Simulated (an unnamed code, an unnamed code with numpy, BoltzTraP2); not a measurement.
**Strain and the band edges of Cs3TeI (invented, antiperovskite type)**

What does a small strain do to the gap and valleys of Cs3TeI (invented, antiperovskite type)? The cell was relaxed beforehand at this level; its volume lies 21.6 % under that of the starting entry.

Calculated with the unnamed code; DFT PBEsol, scalar-relativistic, plane waves, PAW.

Most raw output is cut from this account.

## (1) The starting structure

It takes space group Pm-3m (No. 221, cubic). Conventional cell: a = 7.164 Å, b = 7.164 Å, c = 7.164 Å, α = 90.00°, β = 90.00°, γ = 90.00°. Nearest to Te lie 6 Cs at 3.58 Å. Nearest to Cs lie 2 Te at 3.58 Å. Farther neighbours and most contacts between anions are not listed.

Coordinates:

```cif
data_structure
_symmetry_space_group_name_H-M 'Pm-3m'
_symmetry_Int_Tables_number 221
_cell_length_a 7.1642
_cell_length_b 7.1642
_cell_length_c 7.1642
_cell_angle_alpha 90.000
_cell_angle_beta 90.000
_cell_angle_gamma 90.000
_cell_volume 367.70
loop_
_atom_site_label
_atom_site_type_symbol
_atom_site_symmetry_multiplicity
_atom_site_Wyckoff_symbol
_atom_site_fract_x
_atom_site_fract_y
_atom_site_fract_z
_atom_site_occupancy
I1 I 1 a 0.00000 0.00000 0.00000 1
Te1 Te 1 b 0.50000 0.50000 0.50000 1
Cs1 Cs 3 c 0.50000 0.50000 0.00000 1
```

## (2) Tight relaxation

The runs that follow take small differences, which need a base closer to rest than an ordinary relaxation gives.

File input.yaml:

```yaml
crystal:
  lattice:
    - [7.1641742601, 0.0, 0.0]
    - [0.0, 7.1641742601, 0.0]
    - [0.0, 0.0, 7.1641742601]
  atoms:
    - { symbol: I, position: [0.0, 0.0, 0.0] }
    - { symbol: Te, position: [0.5, 0.5, 0.5] }
    - { symbol: Cs, position: [0.5, 0.5, 0.0] }
    - { symbol: Cs, position: [0.5, 0.0, 0.5] }
    - { symbol: Cs, position: [0.0, 0.5, 0.5] }
kpoints:
  mp_grid: { grid: [4, 4, 4] }
hamiltonian:
  xc: pbesol
scf:
  occupations: { method: fixed }
output:
  forces: true
  stress: true
  eigenvalues: true
relax:
  adjacent_minimum: "off"
  f_tol: 0.001
  max_steps: 60
  cell: { stress_tol: 0.01 }
```

The run is started by

```
$ dft run input.yaml --threads 4 --pin off --max-ram 9216MiB --backend cpu --events-out ev --progress --plain --runs-dir out
```

Wall time 8.8 s (4 threads of Arm Neoverse V2, shared host); peak memory 0.8 GiB; 33 s of CPU time.

Step by step:

```
step  energy less that of the first step (eV)  largest force component (eV/Å)  pressure (GPa)  volume (Å³)
   1                                   0.0000                          0.0000           -0.02       367.70
   2                                   0.0000                          0.0000           -0.02       367.45
   3                                  -0.0001                          0.0000            0.00       366.56
  4*                                  -0.0001                          0.0000            0.00       366.56
```

Relaxation steps marked * repeat the geometry before them on a plane-wave basis chosen anew for their cell, so energy and pressure can jump there.

Forces are held to the 48 operations that the run works with; a distortion that breaks them can't arise in this run.

```csv
"conventional cell, symmetrised",before,after,change
a (Å),7.164,7.157,-0.1 %
b (Å),7.164,7.157,-0.1 %
c (Å),7.164,7.157,-0.1 %
volume (Å³/atom),73.54,73.31,-0.3 %
```

Numbers from this step:

```yaml
free_energy: -31096.3226 eV
pressure: 4.58e-4 GPa
energy_per_atom: -6219.2645 eV
volume_per_atom: 73.31 Å³
vbm_k: 0, 0, 0
cbm_k: 0, 0, 0
gap_on_the_ground_state_mesh: 1.296 eV
direct_gap_on_the_ground_state_mesh: 1.296 eV
```

## (3) Effective masses

Central differences along 13 directions give the curvature at each extremum. Two step lengths are used, which the caption names.

File input.yaml:

```yaml
crystal:
  lattice:
    - [7.156732576, 0.0, 0.0]
    - [0.0, 7.156732576, 0.0]
    - [0.0, 0.0, 7.156732576]
  atoms:
    - { symbol: I, position: [0.0, 0.0, 0.0] }
    - { symbol: Te, position: [0.5, 0.5, 0.5] }
    - { symbol: Cs, position: [0.5, 0.5, 0.0] }
    - { symbol: Cs, position: [0.5, 0.0, 0.5] }
    - { symbol: Cs, position: [0.0, 0.5, 0.5] }
kpoints:
  mp_grid: { grid: [4, 4, 4] }
hamiltonian:
  xc: pbesol
scf:
  occupations: { method: gaussian, width: 0.01 }
  n_extra_bands: 11
output:
  eigenvalues: true
  eigenstates:
    kpoints:
      - [0.0, 0.0, 0.0]
      - [0.009112235, 0.0, 0.0]
      - [0.0, 0.009112235, 0.0]
      - [0.0, 0.0, 0.009112235]
      - [0.006443323, 0.006443323, 0.0]
      - [0.006443323, -0.006443323, 0.0]
      - [0.006443323, 0.0, 0.006443323]
      - [0.006443323, 0.0, -0.006443323]
      [... 98 more points cut here ...]
checkpoint:
  read: start.run
  write: ck
  compress: false
  write_wavefunctions: false
  write_every: 100000
```

Elapsed: 20 s, on 4 threads; peak memory 1.1 GiB; 79 s of CPU time.

Numbers from this step:

- gap: 1.296 eV
- least direct gap at the extrema: 1.296 eV

Principal masses from central differences at 0.008 and 0.03 1/Å; none where several bands meet, where no mass tensor could be fitted or where the gap at the point is too small for a parabola. Band extrema:

```csv
band,point,k1,k2,k3,valleys in the zone,degeneracy,E - E_VBM (eV),direct gap there (eV),m1 (m_e),m2 (m_e),m3 (m_e),DOS mass of one valley (m_e),conductivity mass (m_e),non-parabolicity (1/eV)
conduction,Γ,0,0,0,1,1,1.296,1.296,0.384,0.384,0.384,0.384,0.384,-
valence,Γ,0,0,0,1,3,0,1.296,-,-,-,-,-,-
```

The refined gap is 1.296 eV, within a few meV of the value on the ground-state mesh. The valence top is threefold here, which spin–orbit coupling would split.

## (4) Strained cell: uniform, +0.5 %

Uniform scaling of the cell gives the volume potentials and the stiffness against it.

The cell differs from the one that the last finished run ended in (a 7.157 → 7.193 Å, b 7.157 → 7.193 Å, c 7.157 → 7.193 Å).

File input.yaml:

```yaml
crystal:
  lattice:
    - [7.1925162389, 0.0, 0.0]
    - [0.0, 7.1925162389, 0.0]
    - [0.0, 0.0, 7.1925162389]
  atoms:
    - { symbol: I, position: [0.0, 0.0, 0.0] }
    - { symbol: Te, position: [0.5, 0.5, 0.5] }
    - { symbol: Cs, position: [0.5, 0.5, 0.0] }
    - { symbol: Cs, position: [0.5, 0.0, 0.5] }
    - { symbol: Cs, position: [0.0, 0.5, 0.5] }
kpoints:
  mp_grid: { grid: [4, 4, 4] }
hamiltonian:
  xc: pbesol
scf:
  occupations: { method: gaussian, width: 0.01 }
  n_extra_bands: 9
output:
  forces: true
  stress: true
  eigenvalues: true
  eigenstates: { kpoints: [[0.0, 0.0, 0.0], [0.0, 0.0, 0.0]] }
  write_potential: true
  volumetric_format: npy
```

The job ended after 3.6 s (4 threads; peak memory 0.8 GiB; 14 s of CPU time).

From the run's Fermi level; bands 1 to 30 are filled. Levels at the listed points:

```
k1  k2  k3  band 28 (eV)  band 29 (eV)  band 30 (eV)  band 31 (eV)  band 32 (eV)  band 33 (eV)
 0   0   0       -0.6555       -0.6555       -0.6555        0.6554         2.051         2.051
 0   0   0       -0.6555       -0.6555       -0.6555        0.6554         2.051         2.051
```

The pressure is -0.10 GPa.

The run ends at a pressure of -0.10 GPa.

## (5) Strained cell: uniform, -0.5 %

The same strain reversed: the difference of the two runs gives the linear term.

The cell differs from the one that the last finished run ended in (a 7.193 → 7.121 Å, b 7.193 → 7.121 Å, c 7.193 → 7.121 Å).

Edit input.yaml of step 4 so:

```diff
@@ -2,5 +2,5 @@
   lattice:
-    - [7.1925162389, 0.0, 0.0]
-    - [0.0, 7.1925162389, 0.0]
-    - [0.0, 0.0, 7.1925162389]
+    - [7.1209489132, 0.0, 0.0]
+    - [0.0, 7.1209489132, 0.0]
+    - [0.0, 0.0, 7.1209489132]
   atoms:
```

It took 3.7 s on 4 threads; peak memory 0.77 GiB.

From the run's Fermi level; bands 1 to 30 are filled. Levels at the listed points:

```csv
k1,k2,k3,band 28 (eV),band 29 (eV),band 30 (eV),band 31 (eV),band 32 (eV),band 33 (eV)
0,0,0,-0.6396,-0.6396,-0.6396,0.6395,2.021,2.021
0,0,0,-0.6396,-0.6396,-0.6396,0.6395,2.021,2.021
```

The pressure is 0.11 GPa.

The run ends at a pressure of 0.11 GPa.

## (6) Strained cell: along z, +0.5 %

A stretch along z lowers the symmetry: it can split degenerate edges and shift valleys on the z axis against those on x and y.

The cell differs from the one that the last finished run ended in (a 7.121 → 7.157 Å, b 7.121 → 7.157 Å, c 7.121 → 7.193 Å).

Edit input.yaml of step 5 so:

```diff
@@ -2,5 +2,5 @@
   lattice:
-    - [7.1209489132, 0.0, 0.0]
-    - [0.0, 7.1209489132, 0.0]
-    - [0.0, 0.0, 7.1209489132]
+    - [7.156732576, 0.0, 0.0]
+    - [0.0, 7.156732576, 0.0]
+    - [0.0, 0.0, 7.1925162389]
   atoms:
```

The job ended after 5.4 s (4 threads; peak memory 0.83 GiB; 21 s of CPU time).

From the run's Fermi level; bands 1 to 30 are filled. Levels at the listed points:

| k1 | k2 | k3 | band 28 (eV) | band 29 (eV) | band 30 (eV) | band 31 (eV) | band 32 (eV) | band 33 (eV) |
| --- | --- | --- | --- | --- | --- | --- | --- | --- |
| 0 | 0 | 0 | -0.6701 | -0.6464 | -0.6464 | 0.6463 | 2.031 | 2.043 |
| 0 | 0 | 0 | -0.6701 | -0.6464 | -0.6464 | 0.6463 | 2.031 | 2.043 |

At this level the gap is 1.29 eV on the k-mesh of the self-consistent run, which can miss the band edges.

## (7) Strained cell: along z, -0.5 %

The cell differs from the one that the last finished run ended in (c 7.193 → 7.121 Å).

Edit input.yaml of step 6 so:

```diff
@@ -4,3 +4,3 @@
     - [0.0, 7.156732576, 0.0]
-    - [0.0, 0.0, 7.1925162389]
+    - [0.0, 0.0, 7.1209489132]
   atoms:
```

Wall time 6 s (4 threads); peak memory 0.82 GiB; 23 s of CPU time.

From the run's Fermi level; bands 1 to 30 are filled. Levels at the listed points:

| k1 | k2 | k3 | band 28 (eV) | band 29 (eV) | band 30 (eV) | band 31 (eV) | band 32 (eV) | band 33 (eV) |
| --- | --- | --- | --- | --- | --- | --- | --- | --- |
| 0 | 0 | 0 | -0.6617 | -0.6617 | -0.6368 | 0.6368 | 2.017 | 2.029 |
| 0 | 0 | 0 | -0.6617 | -0.6617 | -0.6368 | 0.6368 | 2.017 | 2.029 |

The run ends at a pressure of 0.04 GPa.

## (8) Strained cell: shear along [111], +0.5 %

A shear along [111] gives the trigonal potential and C44.

The cell differs from the one that the last finished run ended in (c 7.121 → 7.157 Å, α 90.0 → 89.4°, β 90.0 → 89.4°, γ 90.0 → 89.4°).

Edit input.yaml of step 7 so:

```diff
@@ -2,5 +2,5 @@
   lattice:
-    - [7.156732576, 0.0, 0.0]
-    - [0.0, 7.156732576, 0.0]
-    - [0.0, 0.0, 7.1209489132]
+    - [7.156732576, 0.0357836629, 0.0357836629]
+    - [0.0357836629, 7.156732576, 0.0357836629]
+    - [0.0357836629, 0.0357836629, 7.156732576]
   atoms:
```

It took 4.2 s on 4 threads; peak memory 0.82 GiB.

From the run's Fermi level; bands 1 to 30 are filled. Levels at the listed points:

```csv
k1,k2,k3,band 28 (eV),band 29 (eV),band 30 (eV),band 31 (eV),band 32 (eV),band 33 (eV)
0,0,0,-0.6494,-0.6494,-0.6467,0.6467,2.035,2.035
0,0,0,-0.6494,-0.6494,-0.6467,0.6467,2.035,2.035
```

The run ends at a pressure of 0.00 GPa.

## (9) Strained cell: shear along [111], -0.5 %

The opposite sign, so that central differences cancel the even orders.

The cell differs from the one that the last finished run ended in (α 89.4 → 90.6°, β 89.4 → 90.6°, γ 89.4 → 90.6°).

Edit input.yaml of step 8 so:

```diff
@@ -2,5 +2,5 @@
   lattice:
-    - [7.156732576, 0.0357836629, 0.0357836629]
-    - [0.0357836629, 7.156732576, 0.0357836629]
-    - [0.0357836629, 0.0357836629, 7.156732576]
+    - [7.156732576, -0.0357836629, -0.0357836629]
+    - [-0.0357836629, 7.156732576, -0.0357836629]
+    - [-0.0357836629, -0.0357836629, 7.156732576]
   atoms:
```

Run time: 4.4 s. Hardware: 4 threads; peak memory 0.81 GiB.

From the run's Fermi level; bands 1 to 30 are filled. Levels at the listed points:

| k1 | k2 | k3 | band 28 (eV) | band 29 (eV) | band 30 (eV) | band 31 (eV) | band 32 (eV) | band 33 (eV) |
| --- | --- | --- | --- | --- | --- | --- | --- | --- |
| 0 | 0 | 0 | -0.6495 | -0.6472 | -0.6472 | 0.6471 | 2.036 | 2.036 |
| 0 | 0 | 0 | -0.6495 | -0.6472 | -0.6472 | 0.6471 | 2.036 | 2.036 |

The run ends at a pressure of 0.00 GPa.

## (10) Deformation potentials

Levels of different cells share no zero. Differences between bands need none; single edges are taken against the potential at the nuclei and a deep semicore band.

This step: DFT PBEsol, scalar-relativistic, plane waves, PAW (unnamed code with numpy post-processing).

This step gave:

| Property | Result |
| --- | --- |
| bulk modulus | 7.1 GPa |
| conduction volume potential | -1.654 eV, from the deepest semicore band |
| valence volume potential | -2.716 eV, from the deepest semicore band |
| C11 | 20.4 GPa |
| C12 | 0.5 GPa |
| C44 | 1 GPa |
| shear deformation potential b | -1.623 eV (Bir-Pikus, valence band at Γ) |
| shear deformation potential d | 0.097 eV (Bir-Pikus, valence band at Γ) |
| effective acoustic potentials | 1.65, 3.88 eV, electrons and holes, as the scattering model takes them: the volume part, with a shear part where a uniaxial potential or b and d were obtained; below cubic symmetry the r.m.s. over the strain directions that were run, each counted once |
| volume deformation potential of the gap | 1.061 eV, dE_gap/dlnV |
| pressure coefficient of the gap | -148.5 meV/GPa |

Central differences at +-0.005; hydro per unit volume strain; trig: xy = yz = xz; mean over a degenerate set; potential at the nuclei: smooth potential under a Gaussian of 0.2 Å, mean over atoms; neither reference gives absolute potentials. Deformation, by row:

```
strain        band  point  kx (Å⁻¹)  ky (Å⁻¹)  kz (Å⁻¹)  dE/d(strain), from the electrostatic potential at the nuclei (eV)  the same from the deepest semicore band (eV)  lowest branch less the mean (eV)  highest branch less the mean (eV)
 hydro  conduction      Γ         0         0         0                                                              0.749                                        -1.654                                 -                                  -
 hydro     valence      Γ         0         0         0                                                             -0.313                                        -2.716                                 0                                  0
    zz  conduction      Γ         0         0         0                                                              0.742                                        -1.628                                 -                                  -
    zz     valence      Γ         0         0         0                                                             -0.301                                        -2.671                            -3.246                              1.623
  trig  conduction      Γ         0         0         0                                                                  0                                        -0.001                                 -                                  -
  trig     valence      Γ         0         0         0                                                             -0.002                                        -0.002                            -0.167                              0.334
```

One per cent more volume, by uniform scaling, moves the gap of 1.30 eV by +11 meV.

## (11) Summary of results

```json
{
 "bulk modulus": "7.1 GPa",
 "conduction volume potential": "-1.654 eV, from the deepest semicore band",
 "valence volume potential": "-2.716 eV, from the deepest semicore band",
 "C11": "20.4 GPa",
 "C12": "0.5 GPa",
 "C44": "1 GPa",
 "shear deformation potential b": "-1.623 eV (Bir-Pikus, valence band at Γ)",
 "shear deformation potential d": "0.097 eV (Bir-Pikus, valence band at Γ)",
 "effective acoustic potentials": "1.65, 3.88 eV, electrons and holes, as the scattering model takes them: the volume part, with a shear part where a uniaxial potential or b and d were obtained; below cubic symmetry the r.m.s. over the strain directions that were run, each counted once",
 "volume deformation potential of the gap": "1.061 eV, dE_gap/dlnV",
 "pressure coefficient of the gap": "-148.5 meV/GPa"
}
```

What this shows: The gap changes by 1.06 eV per unit of uniform volume strain, and by -148 meV per GPa of hydrostatic pressure. Uniform shrinking of the cell narrows the gap. Differences between bands need no reference. Shifts of a single edge depend on the reference, and neither one used here is absolute. Spin–orbit coupling is left out, which can shift and split bands of the heavier elements. The structure was built on a prototype and is not known to exist; its stability against other structures was not tested. A zone-centre mode is imaginary: this structure is unstable and would distort.

[Launcher and loader lines and one remark on files are left out of these logs.]

[Logs are printed without paths, hosts, clocks, repeated set-up lines and the standing remarks that a program may print on its own settings, such as how far it seeks lower states.]

[Hosts, paths, dates, database ids (printed as entryN), source tags and the programs' standing remarks are cut or masked in the printed files.]
